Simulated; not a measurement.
## Changed inputs in constrained RPA: VF3 (honeycomb trihalide sheet)

What does U in VF3 (honeycomb trihalide sheet) depend on besides the window?

Main program and level: unnamed code; constrained RPA on LDA, plane waves, PAW.

### Step 1. Starting point

The cell holds 8 atoms: 2 V and 6 F. Cell: a = 4.573 Å, b = 4.573 Å, c = 28.224 Å, α = 90.0°, β = 90.0°, γ = 120.0°. Vacuum lies along c.

The structure was relaxed with LDA. The structure was generated from a model, not taken from a measurement. The runs that relaxed it are not among those shown. The program's search for lower electronic states was switched off, so nothing shows that the state found is the lowest. The default PAW set here is soft_2. Its files were made with PBE. The Coulomb interaction is cut off across the vacuum.

### Step 2. Base: V t2g, bands v2 to c4, 6×6×1 mesh, medium accuracy

Constrained RPA screens the interaction with every transition except those inside the target bands, which a later many-body model would treat itself.

The input, input.yaml:

```yaml
crystal:
  lattice:
    - [3.7335704, -1.8667852, -1.8667852]
    - [-1.8667852, 3.7335704, -1.8667852]
    - [16.295134, 16.295134, 16.295134]
  atoms:
    - { symbol: V, position: [0.3333333333, 0.6666666667, 0.32263322] }
    - { symbol: V, position: [0.6666666667, 0.3333333333, 0.32263322] }
    - { symbol: F, position: [0.3259161511, 0.0, 0.3623062109] }
    - { symbol: F, position: [0.0, 0.3259161511, 0.3623062109] }
    - { symbol: F, position: [0.6740838489, 0.6740838489, 0.3623062109] }
    - { symbol: F, position: [0.6740838489, 0.0, 0.2829602291] }
    - { symbol: F, position: [0.0, 0.6740838489, 0.2829602291] }
    - { symbol: F, position: [0.3259161511, 0.3259161511, 0.2829602291] }
  periodic: [true, true, false]
kpoints:
  mp_grid: { grid: [6, 6, 1] }
hamiltonian:
  xc: lda
scf:
  occupations: { method: gaussian, width: 0.08 }
  n_extra_bands: 24
  max_iter: 150
  lower_state_search: "off"
output:
  crpa:
    kmesh: [6, 6, 1]
    target_bands: [v2, c4]
    projections: [{ species: V, l: d, shell: 3, orbitals: [dxz, dyz, dxy] }]
  local_orbitals:
    kmesh: [12, 12, 1]
    orbitals: [{ species: V, l: d, shell: 3, orbitals: [dxz, dyz, dxy] }]
    window: { bands: [v2, c4] }
    seedname: lo
```

The run is started by

```sh
$ dft run input.yaml --threads 4 --pin off --max-ram 14745MiB --backend cpu --events-out ev --progress --plain --runs-dir out
```

Numbers of over 12 decimals in the logs are rounded to 6 here.

The program printed:

```text
scf.n_extra_bands = 24 over 34 filled bands (N_el = 68.0): the run solves 58 bands
Engine: dft, aarch64-unknown-linux-gnu
Pseudopotentials: kind: paw
Pseudopotential: V, paw, valence charge 13, recommended cutoff 420 eV (normal), V.paw
Pseudopotential: F, paw, valence charge 7, recommended cutoff 420 eV (normal), F.paw
Functional definition: SPW92
  exchange = slater_x
  correlation = pw_c
Crystal: 8 atoms, lattice volume = 511.080 Å³
Basis set: ecut = 420 eV, 10073 PW (Γ)
Bands: 58, of which v1, the nominal top of the filled ones, is band 34 counted from 1 (33 counted from 0)
Symmetry: 12 space group operations
Space group: P-31m (ITA 162), of the structure as read, at distance tolerance 8.0e-5 Å
k-points: 7 of 36
Non-local potential: V, projectors of the file, l = 0: 3, l = 1: 2, l = 2: 3, l = 3: 1
Non-local potential: F, projectors of the file, l = 0: 2, l = 1: 2, l = 2: 1
PAW form: soft (Blöchl's): semilocal exchange-correlation on the pseudo side does not see the compensation charge
PAW frozen core: V, regenerated for the run's functional, and the local potential with it (the file was generated under x = pbe(κ = 0.804, μ = 0.219515), c = pbe(β = 0.066725))
PAW frozen core: F, regenerated for the run's functional, and the local potential with it (the file was generated under x = pbe(κ = 0.804, μ = 0.219515), c = pbe(β = 0.066725))
PAW one-centre angular grid: V, 590 points (default); XC on 64 Gauss nodes
PAW one-centre angular grid: F, 110 points (default); XC on 64 Gauss nodes
Initial density: superposition of atomic densities (neutral atoms: chi_scale 0, normalization atom), corrected by the library's trained network
Initial wavefunctions: pseudopotential atomic-orbital guess
Functional: x = slater, c = lda
SCF iter   1: F=—  HF=-10487.738589 eV  |F-HF|=—  |Δ(HF+E_count)|=         —  Δρ=9.93e-3  dr2=3.28e-1  ethr=1.77e-3  ⟨swp⟩=9.9  Hψ=2567  notcnv=0  defer=68
preconditioner: auto → LDOS  [metal: Δε(μ)=0.047 eV  Ē_g=16.727 eV  σ=0.080 eV  W_gap=0.30  n_scr=82 (ndim 8)  ℏωp=11.8 eV  f_vac=0.819  D(μ)=9.98/eV (n_scr^D=70)  β→1.0]
SCF iter   2: F=—  HF=-10487.667923 eV  |F-HF|=—  |Δ(HF+E_count)|=   7.07e-2  Δρ=6.10e-3  dr2=8.14e-2  ethr=4.82e-4  ⟨swp⟩=3.1  Hψ=945  notcnv=0  defer=112
SCF iter   3: F=—  HF=-10487.646632 eV  |F-HF|=—  |Δ(HF+E_count)|=   2.13e-2  Δρ=1.65e-3  dr2=1.19e-2  ethr=1.20e-4  ⟨swp⟩=2.9  Hψ=650  notcnv=0  defer=112
SCF iter   4: F=—  HF=-10487.645951 eV  |F-HF|=—  |Δ(HF+E_count)|=   6.81e-4  Δρ=7.84e-4  dr2=3.43e-3  ethr=1.75e-5  ⟨swp⟩=3.0  Hψ=565  notcnv=0  defer=112
SCF iter   5: F=—  HF=-10487.645826 eV  |F-HF|=—  |Δ(HF+E_count)|=   1.25e-4  Δρ=4.29e-4  dr2=1.03e-3  ethr=5.05e-6  ⟨swp⟩=2.1  Hψ=461  notcnv=0  defer=112
[...]
cRPA screening: q 22/36 (q-point 11)
cRPA screening: q 26/36 (q-point 12)
cRPA screening: q 28/36 (q-point 15)
cRPA screening: q 30/36 (q-point 16)
cRPA screening: q 34/36 (q-point 17)
cRPA screening: q 36/36 (q-point 22)
SCF converged after 9 iterations
Free energy (F): -10487.645966 eV
Harris-Foulkes:  -10487.645965 eV  (|F-HF|=7.82e-7)
Internal energy: -10487.615040 eV  (E = F + TS)
E sigma→0 (E₀):  -10487.630503 eV
Entropy (-TS):   -0.030926 eV (-3.866 meV/atom)
Fermi energy:    -6.418399 eV
--- Per-component energies (eV) ---
  E_band       = -1677.446837
  E_kinetic    = 1901.791866
  E_local      = -142825.620532  (includes V_loc(G=0)·N_el)
  E_nonlocal   = 369.902299
  E_hartree    = 70301.109334
  E_xc         = -723.750397
  E_vxc        = -931.796858  (∫ρ·V_xc dr)
  E_paw        = -3245.249442  (= ΣΔE_a)
  E_vpaw       = -793.964479  (= ΣTr[D̂ρ^β])
  E_aug_tail   = 0.012716  (compensation charges beyond the density's cutoff)
  E_ewald      = 63732.817307
  E_core_change = 1.371810  (= ΣΔE_core)
  E_smearing   = -0.030926  (= −TS)
  E_closure    = 0.000000  (closes the sum)
  Σ components = -10487.645966   (vs F -10487.645966, Δ=0.00e0)
--- Band table (eV; the first three rows and the last of 7) ---
  k-point 0: bands = [... 30 lower, -10.8858, -10.8858, -6.1632, -6.1632, -6.0715, -5.5373, -5.5373, -5.4500, ... 20 higher]
  k-point 1: bands = [... 30 lower, -11.1324, -10.9558, -6.3745, -6.2691, -6.1900, -5.4627, -5.4041, -5.2861, ... 20 higher]
  k-point 2: bands = [... 30 lower, -11.1706, -11.0357, -6.7422, -6.4334, -6.3508, -5.3583, -5.2596, -5.0056, ... 20 higher]
  k-point 6: bands = [... 30 lower, -11.2027, -11.2027, -6.7653, -6.7118, -6.7118, -5.0587, -5.0587, -5.0483, ... 20 higher]
  the weakly bound empty levels are not read free of the cell's end (no_gap_told)
--- cRPA (band scheme, projected local orbitals): target bands 33..38 (1-based), 6 Wannier function(s), 6×6×1 mesh, 76 bands' worth read of 81 solved, ecut_chi 136.0 eV, v(q+G=0) probe_charge, pair densities all_electron ---
  bands read: the sum over 76 bands ends inside a degenerate multiplet in 1 slot, whose members it reads at an even weight; the widest, k=0: bands 76 to 77 (counted from 1) at 1/2 each
  χ-basis size per q: N_G = 1806..1883
  window electrons = 4.0000, filled by tetrahedron_uncorrected; constrained ε̄⁻¹(q = 0, 0) head = 0.843615; min gauge Gram eig = 0.7709
  Kanamori averages over each shell's own Wannier functions (sites counted from 0, functions from 1):
  Each shell's averages of U are screened by what lies outside the whole window alone: parameters of one model of all the shells.
    Site 0, 3D, 3 of 5 d orbitals (Wannier functions 1, 2, 3; wannier90's mr 2, 3, 5):
      screened: U = 7.1993 eV, U' = 6.1726 eV, J = 0.4929 eV
      screened, to within: U = 1.8e-2 eV, U' = 1.8e-2 eV, J = 7.1e-4 eV
      bare: V = 17.8853 eV, V' = 16.5473 eV, J = 0.6443 eV
    Site 1, 3D, 3 of 5 d orbitals (Wannier functions 4, 5, 6; wannier90's mr 2, 3, 5):
      screened: U = 7.1993 eV, U' = 6.1726 eV, J = 0.4929 eV
      screened, to within: U = 1.8e-2 eV, U' = 1.8e-2 eV, J = 7.1e-4 eV
      bare: V = 17.8853 eV, V' = 16.5473 eV, J = 0.6443 eV
  Hermiticity witness max|P − P†| over intra, direct and exchange elements: 5.33e-15 eV (screened), 5.65e-17 eV (bare)
  Reality witness max|Im| over intra, direct and exchange elements: 2.85e-16 eV (screened), 4.59e-16 eV (bare)
```

Elapsed: 21 min, on 4 threads of Arm Neoverse V1, shared host; peak memory 3.2 GiB; 81 min of CPU time.

Numbers from this step:

```yaml
u: 7.199 eV
u_prime_inter_orbital: 6.173 eV
j: 0.4929 eV
bare_v: 17.89 eV
bare_j: 0.6443 eV
stated_bound_on_u: 0.01775 eV
u_over_bare_v: 0.4025
electrons_in_the_window: 4.000
head_of_the_constrained_inverse_dielectric_matrix: 0.8436
least_eigenvalue_of_the_projection_s_overlap: 0.7709
target_functions: 6
bands_in_the_sums: 76
r_m_s_miss_of_the_model_bands: 1.06e-5 eV
width_of_the_target_bands: 2.043 eV
weight_of_the_projected_orbitals_in_the_window: 0.8603
```

On the V t2g shell, screening brings the on-site interaction from 17.9 eV down to U = 7.20 eV.

### Step 3. Changed: 3×3×1 mesh

input.yaml: that of step 2 with these lines changed.

```diff
@@ -26,9 +26,4 @@
   crpa:
-    kmesh: [6, 6, 1]
+    kmesh: [3, 3, 1]
     target_bands: [v2, c4]
     projections: [{ species: V, l: d, shell: 3, orbitals: [dxz, dyz, dxy] }]
-  local_orbitals:
-    kmesh: [12, 12, 1]
-    orbitals: [{ species: V, l: d, shell: 3, orbitals: [dxz, dyz, dxy] }]
-    window: { bands: [v2, c4] }
-    seedname: lo
```

The program printed:

```text
[...]
Crystal: 8 atoms, lattice volume = 511.080 Å³
Basis set: ecut = 420 eV, 10073 PW (Γ)
Bands: 58, of which v1, the nominal top of the filled ones, is band 34 counted from 1 (33 counted from 0)
[... 1 set-up line as in the run before ...]
[...]
k-points: 7 of 36
[...]
SCF iter   1: F=—  HF=-10487.738589 eV  |F-HF|=—  |Δ(HF+E_count)|=         —  Δρ=9.93e-3  dr2=3.28e-1  ethr=1.77e-3  ⟨swp⟩=9.9  Hψ=2567  notcnv=0  defer=68
[...]
SCF iter   9: F=-10487.645966 eV  HF=-10487.645965 eV  |F-HF|=7.82e-7  |Δ(HF+E_count)|=   1.08e-5  Δρ=4.66e-6  dr2=3.61e-8  ethr=1.47e-10  ⟨swp⟩=27.4  Hψ=3808  notcnv=0
SCF 1 converged in 9 iterations: F = -10487.645966 eV  dr2 = 3.61e-8
[...]
NSCF: frozen V_eff on 3 k-points
[...]
cRPA screening: q 1/9
cRPA screening: q 2/9
cRPA screening: q 6/9 (q-point 5)
cRPA screening: q 8/9 (q-point 6)
SCF converged after 9 iterations
[...]
k-point 1: bands = [... 30 lower, -11.1324, -10.9558, -6.3745, -6.2691, -6.1900, -5.4627, -5.4041, -5.2861, ... 20 higher]
  k-point 2: bands = [... 30 lower, -11.1706, -11.0357, -6.7422, -6.4334, -6.3508, -5.3583, -5.2596, -5.0056, ... 20 higher]
  k-point 6: bands = [... 30 lower, -11.2027, -11.2027, -6.7653, -6.7118, -6.7118, -5.0587, -5.0587, -5.0483, ... 20 higher]
  the weakly bound empty levels are not read free of the cell's end (no_gap_told)
[...]
χ-basis size per q: N_G = 1806..1883
[...]
Site 0, 3D, 3 of 5 d orbitals (Wannier functions 1, 2, 3; wannier90's mr 2, 3, 5):
      screened: U = 7.2122 eV, U' = 6.1855 eV, J = 0.4928 eV
      screened, to within: U = 1.4e-2 eV, U' = 1.4e-2 eV, J = 7.9e-4 eV
      bare: V = 17.9063 eV, V' = 16.5683 eV, J = 0.6444 eV
    Site 1, 3D, 3 of 5 d orbitals (Wannier functions 4, 5, 6; wannier90's mr 2, 3, 5):
      screened: U = 7.2122 eV, U' = 6.1855 eV, J = 0.4928 eV
      screened, to within: U = 1.4e-2 eV, U' = 1.4e-2 eV, J = 7.9e-4 eV
      bare: V = 17.9063 eV, V' = 16.5683 eV, J = 0.6444 eV
[...]
[key lines of the parts left out:]
Free energy (F): -10487.645966 eV
Fermi energy:    -6.418399 eV
```

Elapsed: 3.3 min, on 4 threads; peak memory 2.4 GiB; 13 min of CPU time.

Numbers from this step:

```yaml
u: 7.212 eV
u_prime_inter_orbital: 6.185 eV
j: 0.4928 eV
bare_v: 17.91 eV
bare_j: 0.6444 eV
stated_bound_on_u: 0.01359 eV
u_over_bare_v: 0.4028
electrons_in_the_window: 4.000
head_of_the_constrained_inverse_dielectric_matrix: 0.8163
least_eigenvalue_of_the_projection_s_overlap: 0.7709
target_functions: 6
bands_in_the_sums: 76
width_of_the_target_bands: 2.043 eV
weight_of_the_projected_orbitals_in_the_window: 0.8603
```

On the V t2g shell, screening brings the on-site interaction from 17.9 eV down to U = 7.21 eV.

### Step 4. Changed: PBE

This step: constrained RPA on PBE, plane waves, PAW.

input.yaml: that of step 3 with these lines changed.

```diff
@@ -18,3 +18,3 @@
 hamiltonian:
-  xc: lda
+  xc: pbe
 scf:
@@ -26,3 +26,3 @@
   crpa:
-    kmesh: [3, 3, 1]
+    kmesh: [6, 6, 1]
     target_bands: [v2, c4]
```

The program printed:

```text
[...]
Crystal: 8 atoms, lattice volume = 511.080 Å³
Basis set: ecut = 420 eV, 10073 PW (Γ)
Bands: 58, of which v1, the nominal top of the filled ones, is band 34 counted from 1 (33 counted from 0)
[... 1 set-up line as in the run before ...]
[...]
k-points: 7 of 36
[...]
screened: U = 7.3359 eV, U' = 6.2929 eV, J = 0.5015 eV
      screened, to within: U = 1.9e-2 eV, U' = 1.9e-2 eV, J = 7.2e-4 eV
      bare: V = 18.0555 eV, V' = 16.7007 eV, J = 0.6546 eV
    Site 1, 3D, 3 of 5 d orbitals (Wannier functions 4, 5, 6; wannier90's mr 2, 3, 5):
      screened: U = 7.3359 eV, U' = 6.2929 eV, J = 0.5015 eV
      screened, to within: U = 1.9e-2 eV, U' = 1.9e-2 eV, J = 7.2e-4 eV
      bare: V = 18.0555 eV, V' = 16.7007 eV, J = 0.6546 eV
[...]
[key lines of the parts left out:]
SCF converged after 8 iterations
Free energy (F): -10678.803458 eV
Fermi energy:    -6.037263 eV
```

Wall time 20 min (4 threads); peak memory 3.2 GiB; 79 min of CPU time.

This step gave:

- U: 7.336 eV
- U prime (inter-orbital): 6.293 eV
- J: 0.5015 eV
- bare V: 18.06 eV
- bare J: 0.6546 eV
- stated bound on U: 0.01839 eV
- U over bare V: 0.4063
- electrons in the window: 4.000
- head of the constrained inverse dielectric matrix: 0.8473
- least eigenvalue of the projection's overlap: 0.7745
- target functions: 6
- bands in the sums: 76
- width of the target bands: 1.997 eV
- weight of the projected orbitals in the window: 0.8629

On the V t2g shell, screening brings the on-site interaction from 18.1 eV down to U = 7.34 eV.

### Step 5. Changed: PBEsol

This step: constrained RPA on PBEsol, plane waves, PAW.

input.yaml: that of step 4 with these lines changed.

```diff
@@ -18,3 +18,3 @@
 hamiltonian:
-  xc: pbe
+  xc: pbesol
 scf:
```

The program printed:

```text
[...]
Crystal: 8 atoms, lattice volume = 511.080 Å³
Basis set: ecut = 420 eV, 10073 PW (Γ)
Bands: 58, of which v1, the nominal top of the filled ones, is band 34 counted from 1 (33 counted from 0)
[... 1 set-up line as in the run before ...]
[...]
k-points: 7 of 36
[...]
screened: U = 7.2609 eV, U' = 6.2294 eV, J = 0.4956 eV
      screened, to within: U = 1.9e-2 eV, U' = 1.9e-2 eV, J = 7.1e-4 eV
      bare: V = 17.9245 eV, V' = 16.5822 eV, J = 0.6472 eV
    Site 1, 3D, 3 of 5 d orbitals (Wannier functions 4, 5, 6; wannier90's mr 2, 3, 5):
      screened: U = 7.2609 eV, U' = 6.2294 eV, J = 0.4956 eV
      screened, to within: U = 1.9e-2 eV, U' = 1.9e-2 eV, J = 7.1e-4 eV
      bare: V = 17.9245 eV, V' = 16.5822 eV, J = 0.6472 eV
[...]
[key lines of the parts left out:]
SCF converged after 9 iterations
Free energy (F): -10577.303561 eV
Fermi energy:    -6.059357 eV
```

The job ended after 21 min (4 threads; peak memory 3.2 GiB).

This step gave:

* U: 7.261 eV
* U prime (inter-orbital): 6.229 eV
* J: 0.4956 eV
* bare V: 17.92 eV
* bare J: 0.6472 eV
* stated bound on U: 0.01816 eV
* U over bare V: 0.4051
* electrons in the window: 4.000
* head of the constrained inverse dielectric matrix: 0.8456
* least eigenvalue of the projection's overlap: 0.7718
* target functions: 6
* bands in the sums: 76
* width of the target bands: 2.037 eV
* weight of the projected orbitals in the window: 0.8613

On the V t2g shell, screening brings the on-site interaction from 17.9 eV down to U = 7.26 eV.

### Step 6. Side by side

Times are wall times on 4 threads of Arm Neoverse V1, shared host, good to a factor of about two.

| run | bare V (eV) | U (eV) | J (eV) | bound on U (eV) | width (eV) | time |
| --- | --- | --- | --- | --- | --- | --- |
| target window | 17.89 | 7.199 | 0.493 | 0.0177 | 2.04 | 21 min |
| 3×3×1 mesh | 17.91 | 7.212 | 0.493 | 0.0136 | 2.04 | 3.3 min |
| PBE | 18.06 | 7.336 | 0.502 | 0.0184 | 2.00 | 20 min |
| PBEsol | 17.92 | 7.261 | 0.496 | 0.0182 | 2.04 | 21 min |

### Step 7. Results

```json
{
 "target window": "U 7.20 eV, J 0.49 eV",
 "3×3×1 mesh": "U 7.21 eV, J 0.49 eV",
 "PBE": "U 7.34 eV, J 0.50 eV",
 "PBEsol": "U 7.26 eV, J 0.50 eV"
}
```

What this shows: 3×3×1 mesh moves U by +0.01 eV (within the solver's bounds, for the mean over orbitals) at 0.16 times the time. PBE moves U by +0.14 eV. PBEsol moves U by +0.06 eV. The printed bound covers the solver alone, not the mesh, and no denser mesh than the base was run. The parent state is non-magnetic and the interaction static (zero frequency); U depends on the window and the orbitals, so it belongs to this model alone.

[Paths, hosts, dates, memory and timing lines, banners, echoed tables and standing remarks are left out of the program output.]

[Logs are printed without paths, hosts, clocks, repeated set-up lines and the standing remarks that a program may print on its own settings, such as how far it seeks lower states.]

[Runs of the session that timed out or met a known fault of the program may be left out.]

[Hosts, paths, dates, database ids (printed as entryN), source tags and the programs' standing remarks are cut or masked in the printed files.]
